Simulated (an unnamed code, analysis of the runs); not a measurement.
# Transmission past a defect: (2,2) C nanotube, divacancy of C and C, part 4 of 5

Aim: how much does this defect scatter, and at which energies?

unnamed code; DFT PBE, plane waves, PAW; relaxation of a wire's period (the session's first sound run).

So far. Step 3 (Bands of the perfect wire, box 9.5 × 9.5 Å): At the computed energy nearest the Fermi level there are 2 channels a spin. Step 4 (Relaxation of the scattering region): The largest force component on a free atom ends at 0.043 eV/Å, under the limit of 0.07.  2 atoms of the wire itself, hydrogen apart, moved by over 0.45 Å, up to 0.76 Å.

**5. Transmission between the leads**

This step: DFT PBE, plane waves, PAW; transmission of a junction in a wire (unnamed code).

The cell is now read as a scatterer between two semi-infinite leads, named by two sites one period apart. The scattering states in its self-consistent potential are matched to the leads' states at each energy. One point across is taken, as for a wire in vacuum.

input.yaml

```yaml
crystal:
  lattice:
    - [9.512, 0.0, 0.0]
    - [0.0, 9.512, 0.0]
    - [0.0, 0.0, 23.241208054]
  atoms:
    - { symbol: C, position: [0.623207161, 0.582076958, 0.0] }
    - { symbol: C, position: [0.634051142, 0.436873265, 0.0] }
    - { symbol: C, position: [0.417923042, 0.623207161, 0.055555556] }
    - { symbol: C, position: [0.563126735, 0.634051142, 0.055555556] }
    - { symbol: C, position: [0.436873265, 0.365948858, 0.055555556] }
    - { symbol: C, position: [0.582076958, 0.376792839, 0.055555556] }
    - { symbol: C, position: [0.365948858, 0.563126735, 0.0] }
    - { symbol: C, position: [0.376792839, 0.417923042, 0.0] }
    - { symbol: C, position: [0.623207161, 0.582076958, 0.111111111] }
    - { symbol: C, position: [0.634051142, 0.436873265, 0.111111111] }
    - { symbol: C, position: [0.417923042, 0.623207161, 0.166666667] }
    - { symbol: C, position: [0.563126735, 0.634051142, 0.166666667] }
    - { symbol: C, position: [0.436873265, 0.365948858, 0.166666667] }
    - { symbol: C, position: [0.582076958, 0.376792839, 0.166666667] }
    - { symbol: C, position: [0.365948858, 0.563126735, 0.111111111] }
    - { symbol: C, position: [0.376792839, 0.417923042, 0.111111111] }
    - { symbol: C, position: [0.623207161, 0.582076958, 0.222222222] }
    - { symbol: C, position: [0.634051142, 0.436873265, 0.222222222] }
    - { symbol: C, position: [0.417923042, 0.623207161, 0.277777778] }
    - { symbol: C, position: [0.563126735, 0.634051142, 0.277777778] }
    - { symbol: C, position: [0.436873265, 0.365948858, 0.277777778] }
    - { symbol: C, position: [0.582076958, 0.376792839, 0.277777778] }
    - { symbol: C, position: [0.365948858, 0.563126735, 0.222222222] }
    - { symbol: C, position: [0.376792839, 0.417923042, 0.222222222] }
    - { symbol: C, position: [0.6175575379, 0.5828589119, 0.3338994612] }
    - { symbol: C, position: [0.633771734, 0.433447407, 0.3350243409] }
    - { symbol: C, position: [0.4031003603, 0.6328951682, 0.3905935294] }
    - { symbol: C, position: [0.5441711117, 0.6391698094, 0.3813049365] }
    - { symbol: C, position: [0.4364535068, 0.37084361, 0.3909563581] }
    - { symbol: C, position: [0.5904571094, 0.3654376769, 0.3911738052] }
    - { symbol: C, position: [0.3619453959, 0.5650472572, 0.3346315273] }
    - { symbol: C, position: [0.3781018073, 0.4180026253, 0.3349957407] }
    - { symbol: C, position: [0.6595354646, 0.361120696, 0.443938602] }
    - { symbol: C, position: [0.3393140807, 0.6375052651, 0.5004947834] }
    - { symbol: C, position: [0.4410861936, 0.3730628527, 0.4987288078] }
    - { symbol: C, position: [0.5976919426, 0.361491724, 0.4973428425] }
    - { symbol: C, position: [0.3487407656, 0.5763630181, 0.4470925758] }
    - { symbol: C, position: [0.3830868597, 0.4231386377, 0.44570959] }
    - { symbol: C, position: [0.6311851949, 0.5639718243, 0.563160804] }
    - { symbol: C, position: [0.6456604973, 0.42353889, 0.5538419136] }
    - { symbol: C, position: [0.4145292837, 0.6225701135, 0.6094127147] }
    - { symbol: C, position: [0.5646956451, 0.6284075717, 0.6105359377] }
    - { symbol: C, position: [0.4368030533, 0.3674209903, 0.6094475181] }
    - { symbol: C, position: [0.5846539019, 0.3729025745, 0.6098182262] }
    - { symbol: C, position: [0.3536106225, 0.5697782999, 0.5532622679] }
    - { symbol: C, position: [0.3815858969, 0.4182504395, 0.5534877389] }
    - { symbol: C, position: [0.623207161, 0.582076958, 0.666666667] }
    - { symbol: C, position: [0.634051142, 0.436873265, 0.666666667] }
    - { symbol: C, position: [0.417923042, 0.623207161, 0.722222222] }
    - { symbol: C, position: [0.563126735, 0.634051142, 0.722222222] }
    - { symbol: C, position: [0.436873265, 0.365948858, 0.722222222] }
    - { symbol: C, position: [0.582076958, 0.376792839, 0.722222222] }
    - { symbol: C, position: [0.365948858, 0.563126735, 0.666666667] }
    - { symbol: C, position: [0.376792839, 0.417923042, 0.666666667] }
    - { symbol: C, position: [0.623207161, 0.582076958, 0.777777778] }
    - { symbol: C, position: [0.634051142, 0.436873265, 0.777777778] }
    - { symbol: C, position: [0.417923042, 0.623207161, 0.833333333] }
    - { symbol: C, position: [0.563126735, 0.634051142, 0.833333333] }
    - { symbol: C, position: [0.436873265, 0.365948858, 0.833333333] }
    - { symbol: C, position: [0.582076958, 0.376792839, 0.833333333] }
    - { symbol: C, position: [0.365948858, 0.563126735, 0.777777778] }
    - { symbol: C, position: [0.376792839, 0.417923042, 0.777777778] }
    - { symbol: C, position: [0.623207161, 0.582076958, 0.888888889] }
    - { symbol: C, position: [0.634051142, 0.436873265, 0.888888889] }
    - { symbol: C, position: [0.417923042, 0.623207161, 0.944444444] }
    - { symbol: C, position: [0.563126735, 0.634051142, 0.944444444] }
    - { symbol: C, position: [0.436873265, 0.365948858, 0.944444444] }
    - { symbol: C, position: [0.582076958, 0.376792839, 0.944444444] }
    - { symbol: C, position: [0.365948858, 0.563126735, 0.888888889] }
    - { symbol: C, position: [0.376792839, 0.417923042, 0.888888889] }
kpoints:
  mp_grid: { grid: [1, 1, 4] }
scf:
  occupations: { method: fermi_dirac, width: 0.05 }
hamiltonian:
  xc: pbe
output:
  transmission:
    e_range: [-1.5, 1.5]
    de: 0.05
    kmesh: [1, 1]
    reduced_basis: true
    leads: [[62, 0]]
  dos: { projected: true, e_range: [-4, 3] }
  write_potential: true
  write_density: true
  volumetric_format: npy
  elf: true
basis:
  ecutwfc: "340 eV"
```

Run with:

```bash
dft run input.yaml --threads 8 --pin off --max-ram 16384MiB --backend cpu --events-out ev --progress --plain --runs-dir out
```

Numbers of over 12 decimals in the logs are rounded to 6 here.

Output:

```text
[...]
Crystal: 70 atoms, lattice volume = 2102.821 Å³
Basis set: ecut = 340 eV, 29909 PW (Γ)
Bands: 210, of which v1, the nominal top of the filled ones, is band 140 counted from 1 (139 counted from 0)
Symmetry: 1 space group operations
[...]
k-points: 3 of 4 (time reversal used)
[...]
SCF iter   1: F=—  HF=-17485.237566 eV  |F-HF|=—  |Δ(HF+E_count)|=         —  Δρ=1.27e-2  dr2=1.45e1  ethr=1.77e-3  ⟨swp⟩=8.0  Hψ=3445  notcnv=0  defer=132
[...]
SCF iter  13: F=-17484.501780 eV  HF=-17484.501780 eV  |F-HF|=2.12e-9  |Δ(HF+E_count)|=   2.08e-8  Δρ=8.27e-7  dr2=2.09e-8  ethr=3.57e-11  ⟨swp⟩=29.7  Hψ=4818  notcnv=0
SCF 1 converged in 13 iterations: F = -17484.501780 eV  dr2 = 2.09e-8
[...]
transmission: 4 of 40 steps passed
transmission: 15 of 40 steps passed
[...]
transmission: 40 of 40 steps passed
WARN: The output density's exchange-correlation potential varies sharply where the density is thin. Do not read a vacuum level from v_tot or v_xc, or from such a field of the output density. On a cell that repeats whose density bears no net charge and no dipole along the vacuum's axis use v_es (v_loc + v_h of the components); under efield.dipole_correction with no amplitude use v_es + v_field, which holds any externa [...]
SCF converged after 13 iterations
Free energy (F): -17484.501780 eV
[...]
Internal energy: -17484.336576 eV  (E = F + TS)
E sigma→0 (E₀):  -17484.419178 eV
Entropy (-TS):   -0.165203 eV (-2.360 meV/atom)
Fermi energy:    -1.248029 eV
[...]
--- Band table (eV) ---
  k-point 0: bands = [... 136 lower, -1.4841, -1.4120, -1.3928, -1.3088, -1.2351, -1.0539, -0.9531, -0.8967, ... 66 higher]
  k-point 1: bands = [... 136 lower, -1.5348, -1.4360, -1.3979, -1.3008, -1.2037, -1.0654, -0.9816, -0.8626, ... 66 higher]
  k-point 2: bands = [... 136 lower, -1.6334, -1.4419, -1.4080, -1.2921, -1.1796, -1.0668, -1.0113, -0.8380, ... 66 higher]
--- Transmission ---
  basis      : 641 plane waves across, 40 finite elements along
  points     : 1, standing for a mesh of 1 x 1
[...]
crystal 0  : C8, at the sites [62, 0], period 2.5824 Å, over 15.49 Å; its Hamiltonian steps by up to 33.6 meV: too much for a lead, lay more layers or, if its atoms are ordered, name the step of that order
[...]
channels       : 2.000000e0 a spin
[...]
junction   : crystal 0 to crystal 0, -0.12 to 20.54 Å
    transmission   : 5.836295e-1 a spin
[...]
```

Elapsed: 3.1 min, on 8 threads of Arm Neoverse V2, shared host; peak memory 5.6 GiB; 21 min of CPU time.

This step gave:

```
energy at zero smearing                                      : -17484.4192 eV
transmission at the energy nearest the Fermi level, one spin : 0.5836
step of the lead's Hamiltonian                               : 33.6 meV
```

The transmission, one spin by energy, zero at the Fermi level:

energy (eV), transmission, one spin and a bar:
```
    -1.50       0.04 #
    -1.40       0.53 #############
    -1.35       0.01 
    -1.20       0.00 
    -1.05       0.03 #
    -0.95       0.11 ###
    -0.80       0.28 #######
    -0.65       0.45 ###########
    -0.50       0.66 #################
    -0.35       0.90 #######################
    -0.30       0.98 #########################
    -0.20       0.25 ######
    -0.05       0.68 #################
     0.00       0.58 ###############
     0.05       0.60 ###############
     0.20       0.11 ###
     0.35       0.98 #########################
     0.50       0.09 ##
     0.65       0.11 ###
     0.80       0.18 ####
     0.95       0.28 #######
     1.05       0.37 #########
     1.20       0.58 ###############
     1.35       0.90 #######################
     1.50       1.18 ##############################
```

The open channels of the lead, one spin by energy, zero at the Fermi level:

| energy (eV) | open channels of the lead, one spin |
| --- | --- |
| -1.50 | 1 |
| -1.40 | 1 |
| -1.35 | 1 |
| -1.25 | 1 |
| -1.20 | 1 |
| -1.10 | 1 |
| -1.00 | 1 |
| -0.95 | 1 |
| -0.85 | 1 |
| -0.75 | 1 |
| -0.70 | 1 |
| -0.60 | 1 |
| -0.55 | 1 |
| -0.45 | 1 |
| -0.35 | 1 |
| -0.30 | 1 |
| -0.20 | 2 |
| -0.10 | 2 |
| -0.05 | 2 |
| 0.00 | 2 |
| 0.05 | 2 |
| 0.10 | 2 |
| 0.20 | 2 |
| 0.30 | 2 |
| 0.35 | 2 |
| 0.45 | 2 |
| 0.55 | 2 |
| 0.60 | 2 |
| 0.70 | 2 |
| 0.75 | 3 |
| 0.85 | 3 |
| 0.95 | 3 |
| 1.00 | 3 |
| 1.10 | 3 |
| 1.20 | 3 |
| 1.25 | 3 |
| 1.35 | 3 |
| 1.40 | 3 |
| 1.50 | 3 |

Projected DOS an atom over height of the atomic layer and energy from the Fermi level.  broadened by a Gaussian of 0.15 eV, since few k-points sample the long cell.

Values in states/eV, 12 rows by 16 columns, each cell a mean:
```
0.221 0.227 0.141 0.201 0.296 0.251 0.250 0.144 0.144 0.250 0.252 0.296 0.200 0.141 0.228 0.222
0.223 0.229 0.326 0.309 0.291 0.171 0.132 0.087 0.087 0.132 0.171 0.293 0.309 0.326 0.228 0.222
0.196 0.194 0.171 0.161 0.144 0.173 0.215 0.409 0.409 0.215 0.173 0.145 0.161 0.171 0.194 0.196
0.289 0.292 0.263 0.214 0.168 0.192 0.223 0.624 0.624 0.222 0.192 0.168 0.214 0.263 0.292 0.289
0.084 0.064 0.098 0.120 0.080 0.073 0.148 0.326 0.327 0.148 0.073 0.080 0.121 0.098 0.064 0.084
0.032 0.058 0.039 0.067 0.107 0.098 0.266 0.311 0.310 0.265 0.098 0.107 0.067 0.039 0.058 0.032
0.058 0.058 0.063 0.070 0.128 0.165 0.471 0.432 0.432 0.471 0.165 0.128 0.070 0.063 0.058 0.058
0.226 0.208 0.206 0.185 0.185 0.231 0.255 0.156 0.156 0.255 0.230 0.185 0.184 0.206 0.208 0.226
0.213 0.213 0.215 0.217 0.170 0.285 0.207 0.120 0.120 0.207 0.285 0.170 0.217 0.215 0.213 0.213
0.290 0.314 0.308 0.227 0.250 0.300 0.176 0.131 0.131 0.176 0.301 0.249 0.227 0.308 0.313 0.289
0.336 0.308 0.294 0.397 0.420 0.291 0.229 0.210 0.210 0.229 0.291 0.420 0.396 0.294 0.309 0.337
0.457 0.504 0.558 0.528 0.461 0.303 0.286 0.274 0.274 0.286 0.303 0.462 0.529 0.559 0.504 0.457
```
Columns: height of the atomic layer (Å) from 0 to 21.9; rows upwards: energy from the Fermi level (eV) from -3.98 to 1.47.

Electrostatic potential energy in the ca plane at fractional y = 0.361, with atoms of C within 0.2 Å of it. With pseudopotentials it is smooth inside the atoms' cores, unlike the true potential.

Ten even steps from '0' (-60 eV) to '9' (4 eV), each cell a mean:
```
99999999999999999999999999999999999999999999
99999999999999999999999999999999999999999999
99999999999999999999999999999999999999999999
99999999999999999999999999999999999999999999
99999999999999999999999999999999999999999999
99999999999999999999999999999999999999999999
99999998558999999999999999999999999999999999
88888884005778877888898889889888988988898898
87775244004214766753587786458778645777864577
77771016665002777710178872016887201688730068
88884137887425888730378883027888402788840268
89987578998757899865789987568998756899875689
88873027887203788720378883027888302788840268
77771016776102777610177771016777200677720057
75575357657646755753575475357547635754763475
86688888778989867888886688888668888866788886
98899999999999999999998899999889999988999998
99999999999999999999999999999999999999999999
99999999999999999999999999999999999999999999
99999999999999999999999999999999999999999999
99999999999999999999999999999999999999999999
99999999999999999999999999999999999999999999
99999999999999999999999999999999999999999999
99999999999999999999999999999999999999999999
```
Columns run along c (16.0 Å, from fractional 0.31 to 1.00 of the cell; values clipped at the 3rd and 97th percentile), rows up along a (9.5 Å). Atoms in or near the plane, at fractional coordinates: C at (0.39, 0.44), C at (0.39, 0.59), C at (0.44, 0.66), C at (0.50, 0.44), C at (0.50, 0.60), C at (0.61, 0.44), C at (0.61, 0.58), C at (0.72, 0.44), C at (0.72, 0.58), C at (0.83, 0.44), C at (0.83, 0.58), C at (0.94, 0.44), C at (0.94, 0.58).

ELF in the ca plane at fractional y = 0.361, with atoms of C within 0.2 Å of it. It is the smooth field of the valence electrons, not physical close to the nuclei.

Values, 13 rows by 16 columns, each cell a mean:
```
0.00 0.00 0.03 0.06 0.00 0.00 0.00 0.00 0.00 0.00 0.00 0.00 0.00 0.00 0.00 0.00
0.02 0.00 0.25 0.46 0.03 0.05 0.04 0.00 0.02 0.00 0.02 0.02 0.00 0.03 0.01 0.02
0.21 0.04 0.47 0.76 0.09 0.30 0.19 0.05 0.18 0.03 0.15 0.13 0.04 0.21 0.04 0.12
0.57 0.33 0.60 0.75 0.34 0.66 0.45 0.34 0.52 0.28 0.47 0.44 0.30 0.53 0.31 0.42
0.73 0.71 0.71 0.53 0.60 0.76 0.77 0.72 0.71 0.68 0.74 0.75 0.69 0.70 0.69 0.75
0.44 0.54 0.55 0.49 0.51 0.44 0.55 0.50 0.42 0.47 0.49 0.51 0.48 0.41 0.49 0.52
0.24 0.52 0.54 0.27 0.65 0.31 0.49 0.58 0.21 0.65 0.36 0.40 0.63 0.20 0.61 0.44
0.70 0.67 0.64 0.69 0.53 0.71 0.69 0.62 0.70 0.53 0.73 0.73 0.55 0.69 0.57 0.73
0.73 0.64 0.60 0.70 0.53 0.72 0.62 0.61 0.71 0.55 0.70 0.69 0.56 0.71 0.58 0.68
0.54 0.28 0.21 0.46 0.12 0.53 0.26 0.19 0.52 0.12 0.41 0.37 0.14 0.55 0.16 0.34
0.20 0.07 0.04 0.12 0.01 0.16 0.07 0.04 0.18 0.02 0.14 0.12 0.03 0.21 0.03 0.11
0.02 0.01 0.00 0.01 0.00 0.01 0.01 0.00 0.02 0.00 0.02 0.01 0.00 0.02 0.00 0.01
0.00 0.00 0.00 0.00 0.00 0.00 0.00 0.00 0.00 0.00 0.00 0.00 0.00 0.00 0.00 0.00
```
Columns run along c (16.0 Å, from fractional 0.31 to 1.00 of the cell), rows up along a (9.5 Å). Atoms in or near the plane, at fractional coordinates: C at (0.39, 0.44), C at (0.39, 0.59), C at (0.44, 0.66), C at (0.50, 0.44), C at (0.50, 0.60), C at (0.61, 0.44), C at (0.61, 0.58), C at (0.72, 0.44), C at (0.72, 0.58), C at (0.83, 0.44), C at (0.83, 0.58), C at (0.94, 0.44), C at (0.94, 0.58).

Valence density in the ca plane at fractional y = 0.361, with atoms of C within 0.2 Å of it. It is the smooth field of the valence electrons, not physical close to the nuclei.

Ten even steps from '0' (0.0 e/Å³) to '9' (2.0 e/Å³), each cell a mean:
```
00000000000000000000000000000000000000000000
00000000000000000000000000000000000000000000
00000000000000000000000000000000000000000000
00000000000000000000000000000000000000000000
00000000000000000000000000000000000000000000
00000000110000000000000000000000000000000000
00000013552100111100000000000000000000000000
22222236886433333222122211111222111122211112
43445689899976554566543345554334555433345543
43357897557987433588743347875334787533478753
21136873113685211379631126973112697311269741
20025852112574201269620025962101597210159731
31136873113786311379631136973112697411269841
53458885446888544688853458886435888643578864
55555665555555555566655556665555666555566655
34432222332212333222233432223343222234322223
11110000110000111000011110001111000111100001
00000000000000000000000000000000000000000000
00000000000000000000000000000000000000000000
00000000000000000000000000000000000000000000
00000000000000000000000000000000000000000000
00000000000000000000000000000000000000000000
00000000000000000000000000000000000000000000
00000000000000000000000000000000000000000000
```
Columns run along c (16.0 Å, from fractional 0.31 to 1.00 of the cell), rows up along a (9.5 Å). Atoms in or near the plane, at fractional coordinates: C at (0.39, 0.44), C at (0.39, 0.59), C at (0.44, 0.66), C at (0.50, 0.44), C at (0.50, 0.60), C at (0.61, 0.44), C at (0.61, 0.58), C at (0.72, 0.44), C at (0.72, 0.58), C at (0.83, 0.44), C at (0.83, 0.58), C at (0.94, 0.44), C at (0.94, 0.58).

The transmission at the computed energy nearest the Fermi level is 0.584, with 2 channels a spin open in the lead. The lead's Hamiltonian steps by 33.6 meV, which the program calls too much for a lead.

**6. Conductance and thermopower from T(E)**

This step: Landauer integrals over the computed T(E), interpolated linearly between its energies (analysis of the runs above).

Conductance and thermopower are moments of T(E) over the thermal window; sliding the window along E stands for a gate that leaves T(E) rigid.

Numbers from this step:

```yaml
conductance_at_300_k_interpolated_from_t_e: 0.5832 G₀
thermopower_at_300_k: 14.12 μV/K
lorenz_number_over_l0: 0.7966
```

T(E) held rigid; rough near sharp steps of T(E). The conductance at 300 K by shift of the leads' level:

| shift of the leads' level (eV) | conductance at 300 K (G₀) |
| --- | --- |
| -1.150 | 0.00769 |
| -1.100 | 0.0181 |
| -1.050 | 0.0398 |
| -0.950 | 0.112 |
| -0.900 | 0.169 |
| -0.850 | 0.238 |
| -0.800 | 0.287 |
| -0.700 | 0.393 |
| -0.650 | 0.456 |
| -0.600 | 0.521 |
| -0.550 | 0.589 |
| -0.450 | 0.734 |
| -0.400 | 0.811 |
| -0.350 | 0.877 |
| -0.300 | 0.877 |
| -0.200 | 0.457 |
| -0.150 | 0.397 |
| -0.100 | 0.511 |
| -0.050 | 0.599 |
| 0.050 | 0.481 |
| 0.100 | 0.292 |
| 0.150 | 0.166 |
| 0.200 | 0.138 |
| 0.300 | 0.380 |
| 0.350 | 0.524 |
| 0.400 | 0.336 |
| 0.450 | 0.156 |
| 0.550 | 0.0959 |
| 0.600 | 0.101 |
| 0.650 | 0.110 |
| 0.700 | 0.127 |
| 0.800 | 0.181 |
| 0.850 | 0.211 |
| 0.900 | 0.243 |
| 0.950 | 0.281 |
| 1.050 | 0.375 |
| 1.100 | 0.435 |
| 1.150 | 0.506 |

(Part 4 of 5 ends here.)

[Logs are printed without paths, hosts, clocks, repeated set-up lines and the standing remarks that a program may print on its own settings, such as how far it seeks lower states.]

[Hosts, paths, dates, database ids (printed as entryN), source tags and the programs' standing remarks are cut or masked in the printed files.]
